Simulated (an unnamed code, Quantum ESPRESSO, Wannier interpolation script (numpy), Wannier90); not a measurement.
# Turning the moments of free-standing square Cr monolayer, spacing 2.432 A

Aim: see how the Hall vector of free-standing square Cr monolayer, spacing 2.432 A follows the direction of the moments.

Calculated with the unnamed code; PBEsol, plane waves, spinors with spin–orbit coupling; Wannier interpolation.

This is a report of a sequence of runs, with most program output left out.

**1. Starting point**

The cell holds 1 atom: 1 Cr. Its edges and angles: a = 2.432 Å, b = 2.432 Å, c = 14.000 Å, α = 90.0°, β = 90.0°, γ = 90.0°. model lattice. Vacuum lies along c.

 

**2. The state with spin–orbit coupling, the unnamed code**

Without spin–orbit coupling the anomalous Hall conductivity of a collinear magnet vanishes, so the run uses two-component states. It also sets the energy scale for the windows of the Wannier step. With the coupling on, the direction of the moments lowers the symmetry and decides which components may be finite. A path through the zone is solved too, as a test for the model.

Starting order: parallel moments, majority spin along (0.00, 0.00, 1.00).

The input, input.yaml:

```yaml
crystal:
  lattice:
    - [2.432, 0.0, 0.0]
    - [0.0, 2.432, 0.0]
    - [0.0, 0.0, 14.0]
  atoms:
    - { symbol: Cr, position: [0.0, 0.0, 0.5], spin: 2.5, spin_axis: [0.0, 0.0, 1.0] }
kpoints:
  mp_grid: { grid: [9, 9, 1] }
  band_path:
    path: [[0.0, 0.0, 0.0], [0.0, 0.5, 0.0], [0.5, 0.5, 0.0], [0.0, 0.0, 0.0]]
    npoints: 15
scf:
  occupations: { method: fermi_dirac, width: 0.05 }
  n_extra_bands: 14
  max_iter: 120
hamiltonian:
  xc: pbesol
  pseudopotentials: { kind: nc_fr }
magnetization:
  noncollinear: true
  spin_orbit: true
basis:
  ecutwfc: 1020.0
output:
  write_bands: true
  eigenvalues: true
checkpoint:
  write: ck
```

On the command line:

```
$ dft run input.yaml --threads 2 --pin off --max-ram 6144MiB --backend cpu --events-out ev --progress --plain --runs-dir out
```

It took 42 s on 2 threads of Arm Neoverse V2, shared host; peak memory 0.71 GiB; 83 s of CPU time.

Numbers from this step:

```yaml
fermi_energy: -0.9989 eV
magnetization: 2.427 μB
```

The run ends ferromagnetic, in the typed pattern.

The cutoff lies under the one recommended for these potentials, to save time; total energies need not be converged at it.

**3. Overlaps and projections**

Hall sums need up to millions of k-points, far too many to solve directly. Wannier functions carry the Hamiltonian from a coarse mesh to any point. States in the frozen window are kept exactly on the mesh, and the wide outer window gives the s and p orbitals states to project on.

Trial orbitals: Cr 4s, Cr 4p and Cr 3d (18 spinor functions). The windows are counted from the Fermi energy of the run before: outer to 38.0 eV above it, frozen to 3.0 eV.

input.yaml, the sections that differ from step 2:

```yaml
kpoints:
  mp_grid: { grid: [9, 9, 1] }
checkpoint:
  read: ck
  post_process_only: true
output:
  wannier:
    kmesh: [6, 6, 1]
    projections:
      - { species: Cr, l: s, shell: 4 }
      - { species: Cr, l: p, shell: 4 }
      - { species: Cr, l: d, shell: 3 }
    seedname: w
    disentanglement:
      window: [-6.51, 37.0]
      frozen_window: [-6.51, 2.0]
      conv_tol: 1.0e-07
      mix: 1.0
    minimise: true
    conv_tol: 1.0e-05
    max_iter: 1500
    write_tb: true
    ahc: { kmesh: [18, 18, 1], sigma_tolerance_s_per_cm: 10.0 }
# crystal, scf, hamiltonian, magnetization, basis: as in step 2
```

The job ended after 2.9 min (2 threads; peak memory 1.2 GiB; 5.8 min of CPU time).

This step gave:

* gauge-invariant spread: 15.43 Å²
* total spread: 19.22 Å²
* line searches of the spread: 59
* subspace iterations: 56
* mean miss of frozen states between mesh points: 0.01815 eV

**4. Sums over the zone**

Now the model is summed over the zone. Several meshes show the convergence; the finer ones use the symmetry of the state to skip equivalent points.

A script picks the subspace from the projections, lowers the spread by a short descent, and takes spin and orbital operators from the orthonormalised projections. Pairs of states closer than 0.02 eV are damped in the spin and orbital sums (the key broadening serves the optics alone). Meshes are rounded to multiples of the Wannier mesh, and the results are averaged over the point group, which imposes its zeros and equalities. The tops of the windows are set anew from the energies on the Wannier mesh. The key l_leaves_out drops the listed p shells from the orbital operator. The cell holds 14.0 Å along the normal, vacuum included. Logs give S/cm of that cell; tables and results give the sheet's conductance, and components with a current or field along the normal have no meaning. The axis is that of the majority spin, which the programs print as a positive magnetization.

The input, berry.in:

```
seed = w
model = projections
fermi_energy = -0.99894
temperature = 300
threads = 2
electrons = 6
moments = -0.000 0.000 1.955
meshes = 66 66 1  144 144 1  216 216 1
reduce_mesh = true
outer_window = -6.51 36.84
frozen_window = -6.51 2.00
subspace_iterations = 15
spread_steps = 150
start = atomic
l_leaves_out = 2  # p shells of the metals
broadening = 0.2
plane = -0.5 -0.5 -0.0  1 0 0  0 1 0
plane_points = 61
node_window = 0.2
node_mesh = 14
tight_binding_limit = true
bands_file = bands.tsv
path = 0 0 0  0 0.5 0  0.5 0.5 0  0 0 0
check_window = 1.5
```

On the command line:

```
$ python berry.py berry.in
```

It took 9 s on 2 threads; peak memory 0.24 GiB.

Counting electrons on the dense mesh moves the Fermi energy by -46 meV from the typed one; the mesh and smearing of the self-consistent run and the miss of the model all enter. All sums of the script use the moved value.

The model follows the run's bands within 1.5 eV of the Fermi energy to 25 meV r.m.s. and 203 meV at worst, inside the 50 and 400 meV that were set as limits.

On the meshes from coarse to fine the Hall conductance at 300 K reads -0.204, -0.210 and -0.212 e²/h. The last step changes it by under 1 %, so at the Fermi energy the sum has settled for this model.

On the meshes from coarse to fine the spin Hall component z:xy at 300 K reads 0.032, 0.036 and 0.037 (hbar/e) e²/h. The value is small, and the last step changes it by about 0.001.

T = 300 K, mesh [216, 216, 1]. Table of anomalous Hall conductivity, xy by shift of the Fermi energy, zero at the neutral filling:

```tsv
shift of the Fermi energy (eV)	anomalous Hall conductivity, xy (e²/h)
-1.50	0.74
-1.40	0.346
-1.35	0.23
-1.25	0.134
-1.20	0.113
-1.10	0.109
-1.00	0.262
-0.95	0.33
-0.85	0.429
-0.75	1.02
-0.70	1.07
-0.60	0.551
-0.55	0.59
-0.45	0.272
-0.35	-0.178
-0.30	-0.407
-0.20	-0.924
-0.10	-0.257
-0.05	-0.206
0.00	-0.212
0.05	-0.246
0.10	-0.688
0.20	-1.04
0.30	-0.51
0.35	-0.603
0.45	-0.281
0.55	-0.281
0.60	-0.403
0.70	-0.301
0.75	-0.01
0.85	0.102
0.95	-0.1
1.00	-0.106
1.10	-0.087
1.20	-0.071
1.25	-0.069
1.35	-0.046
1.40	-0.03
1.50	0.074
```

T = 300 K, mesh [216, 216, 1]. The spin Hall conductivity, z:xy by shift of the Fermi energy, zero at the neutral filling:

```tsv
shift of the Fermi energy (eV)	spin Hall conductivity, z:xy ((hbar/e) e²/h)
-1.50	-0.378
-1.40	-0.18
-1.35	-0.125
-1.25	-0.08
-1.20	-0.071
-1.10	-0.07
-1.00	-0.119
-0.95	-0.148
-0.85	-0.189
-0.75	-0.37
-0.70	-0.381
-0.60	-0.196
-0.55	-0.194
-0.45	-0.164
-0.35	-0.143
-0.30	-0.228
-0.20	-0.455
-0.10	-0.141
-0.05	-0.052
0.00	0.037
0.05	0.192
0.10	0.442
0.20	0.408
0.30	0.007
0.35	-0.105
0.45	-0.02
0.55	0.09
0.60	0.215
0.70	0.373
0.75	0.228
0.85	0.1
0.95	0.044
1.00	0.034
1.10	0.019
1.20	0.003
1.25	0.008
1.35	0.021
1.40	0.028
1.50	0.071
```

**5. Self-consistent run, the unnamed code**

The moments are set along another axis, and the chain is run anew.

Starting order: parallel moments, majority spin along (1.00, 0.00, 0.00).

input.yaml, the sections that differ from step 3:

```yaml
crystal:
  lattice:
    - [2.432, 0.0, 0.0]
    - [0.0, 2.432, 0.0]
    - [0.0, 0.0, 14.0]
  atoms:
    - { symbol: Cr, position: [0.0, 0.0, 0.5], spin: 2.5, spin_axis: [1.0, 0.0, 0.0] }
kpoints:
  mp_grid: { grid: [9, 9, 1] }
  band_path:
    path: [[0.0, 0.0, 0.0], [0.0, 0.5, 0.0], [0.5, 0.5, 0.0], [0.0, 0.0, 0.0]]
    npoints: 15
output:
  write_bands: true
  eigenvalues: true
checkpoint:
  write: ck
# scf, hamiltonian, magnetization, basis: as in step 3
```

On the command line:

```
$ dft run input.yaml --threads 2 --pin off --max-ram 6144MiB --backend cpu --events-out ev --progress --plain --runs-dir out
```

Wall time 54 s (2 threads); peak memory 0.78 GiB; 1.8 min of CPU time.

Numbers from this step:

- Fermi energy: -0.9988 eV
- magnetization: 2.430 μB

The run ends ferromagnetic, in the typed pattern.

**6. Wannier functions**

The Wannier step is made anew for this run.

Trial orbitals: Cr 4s, Cr 4p and Cr 3d (18 spinor functions). The windows are counted from the Fermi energy of the run before: outer to 38.0 eV above it, frozen to 3.0 eV.

input.yaml, the sections that differ from step 5:

```yaml
kpoints:
  mp_grid: { grid: [9, 9, 1] }
checkpoint:
  read: ck
  post_process_only: true
output:
  wannier:
    kmesh: [6, 6, 1]
    projections:
      - { species: Cr, l: s, shell: 4 }
      - { species: Cr, l: p, shell: 4 }
      - { species: Cr, l: d, shell: 3 }
    seedname: w
    disentanglement:
      window: [-6.51, 37.0]
      frozen_window: [-6.51, 2.0]
      conv_tol: 1.0e-07
      mix: 0.5
    minimise: true
    conv_tol: 1.0e-05
    max_iter: 1500
    write_tb: true
    ahc: { kmesh: [18, 18, 1], sigma_tolerance_s_per_cm: 50.0 }
# crystal, scf, hamiltonian, magnetization, basis: as in step 5
```

It took 4.1 min on 2 threads; peak memory 1.3 GiB.

This step gave:

```yaml
gauge_invariant_spread: 15.42 Å²
total_spread: 19.21 Å²
line_searches_of_the_spread: 52
subspace_iterations: 90
mean_miss_of_frozen_states_between_mesh_points: 0.01813 eV
```

The run warns that some states missed the solver's threshold; the test on the path below shows whether that reached the model.

**7. Berry-phase sums**

The script again builds its own model from the overlaps and sums it.

berry.in, as its differences from that of step 4:

```diff
@@ -2,3 +2,3 @@
 model = projections
-fermi_energy = -0.99894
+fermi_energy = -0.99884
 temperature = 300
@@ -6,3 +6,3 @@
 electrons = 6
-moments = -0.000 0.000 1.955
+moments = 1.958 0.000 -0.000
 meshes = 66 66 1  144 144 1  216 216 1
@@ -14,4 +14,3 @@
 start = atomic
-l_leaves_out = 2  # p shells of the metals
-broadening = 0.2
+broadening = 0.05
 plane = -0.5 -0.5 -0.0  1 0 0  0 1 0
```

On the command line:

```
$ python berry.py berry.in
```

Run time: 12 s. Hardware: 2 threads; peak memory 0.24 GiB.

Counting electrons on the dense mesh moves the Fermi energy by -45 meV from the typed one; the mesh and smearing of the self-consistent run and the miss of the model all enter. All sums of the script use the moved value.

The model follows the run's bands within 1.5 eV of the Fermi energy to 25 meV r.m.s. and 205 meV at worst, inside the 50 and 400 meV that were set as limits.

The magnetic point group allows no Hall current in the plane, so the Hall and Nernst sums vanish at every filling.

**8. Trends**

```tsv
run	Hall conductance, xy (e²/h)	miss along the path near the Fermi energy, r.m.s. (eV)	core-minutes
spin along (0.00, 0.00, 1.00)	-0.212	0.0248	7.6
spin along (1.00, 0.00, 0.00)	0	0.0252	10
```

**9. What came out**

```
Hall conductance, xy, spin along (0.00, 0.00, 1.00) : -0.212 e²/h, in doubt
Hall conductance, xy, spin along (1.00, 0.00, 0.00) : 0 e²/h
```

The sheet's Hall conductance is -0.212 e²/h with the spin along the normal and 0 e²/h with it in the plane, where the symmetry of this direction forbids it at every filling. In doubt for spin along (0.00, 0.00, 1.00): the Hall value (on a common mesh another Wannier model of this state gives -0.411 against -0.21 for one component). The key l_leaves_out is set in some of the runs alone, so the orbital Hall values in their logs rest on different operators. The free energy is lowest for spin along (0.00, 0.00, 1.00), by 0.48 meV a cell; on these meshes that difference is a rough guide at best. Only the intrinsic part is computed; wherever there are carriers, scattering adds side-jump and skew parts of either sign. The typed magnetic state was kept; it was not shown to be the lowest, and a real sample may order otherwise. The atoms were not relaxed.

[Logs and program files are shortened in this print: banners, set-up blocks, solver, clock and traceback lines can be left out without a mark of their own.]

[Logs are printed without paths, hosts, clocks, repeated set-up lines and the standing remarks that a program may print on its own settings, such as how far it seeks lower states.]

[Hosts, paths, dates, database ids (printed as entryN), source tags and the programs' standing remarks are cut or masked in the printed files.]

[Where a cell is said to come from a database of computed structures, the database is the Materials Project.]

[Lattice constants of own cells that a recipe calls measured were typed without a cited source.]

[This study's Quantum ESPRESSO runs used version 7.5.]
